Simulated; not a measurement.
# Calculated records

**Thread scaling of a slab run: Ag(111), 3x3 cell, 4 layers**

The cell holds 36 atoms: 36 Ag. Cell: a = 8.676 Å, b = 8.676 Å, c = 25.084 Å, α = 90.0°, β = 90.0°, γ = 60.0°. Vacuum lies along c.

```
method                  : plane-wave DFT, PBE, built-in PAW
program                 : unnamed code
settings of one run     : metal Ag, face 111, 4 layers, cell 3x3, threads 56
notes                   : The program’s warnings: xc potential rough in thin density.
wall time on 56 threads : 33 s
wall time on 28 threads : 54 s
wall time on 16 threads : 87 s
wall time on 8 threads  : 2.7 min
wall time on 4 threads  : 5.4 min
wall time on 2 threads  : 11 min
```

Against 2 threads, the parallel efficiency is 99 % on 4, 97 % on 8, 92 % on 16, 85 % on 28 and 70 % on 56; it stays over 70 % up to 28 threads. The shortest run takes 33 s on 56 threads.

Measured cost of this study's runs, whether or not they are used above (SCF, PBE, Ag, 36 atoms, k-mesh 5×5×1, cutoff 420 eV):

| hardware | wall time |
| --- | --- |
| 56 threads of Arm Neoverse N1, host not shared | 33 s |
| 28 threads of Arm Neoverse N1, host not shared | 54 s |
| 16 threads of Arm Neoverse N1, host not shared | 87 s |
| 8 threads of Arm Neoverse N1, host not shared | 2.7 min |
| 4 threads of Arm Neoverse N1, host not shared | 5.4 min |
| 2 threads of Arm Neoverse N1, host not shared | 11 min |

[Logs are printed without paths, hosts, clocks, repeated set-up lines and the standing remarks that a program may print on its own settings, such as how far it seeks lower states.]

[Hosts, paths, dates, database ids (printed as entryN), source tags and the programs' standing remarks are cut or masked in the printed files.]

[Maps of the electrostatic potential energy from the program leave out the sawtooth potential of an applied field or a dipole correction, so their vacuum need not be flat; planar profiles and work functions include it.]
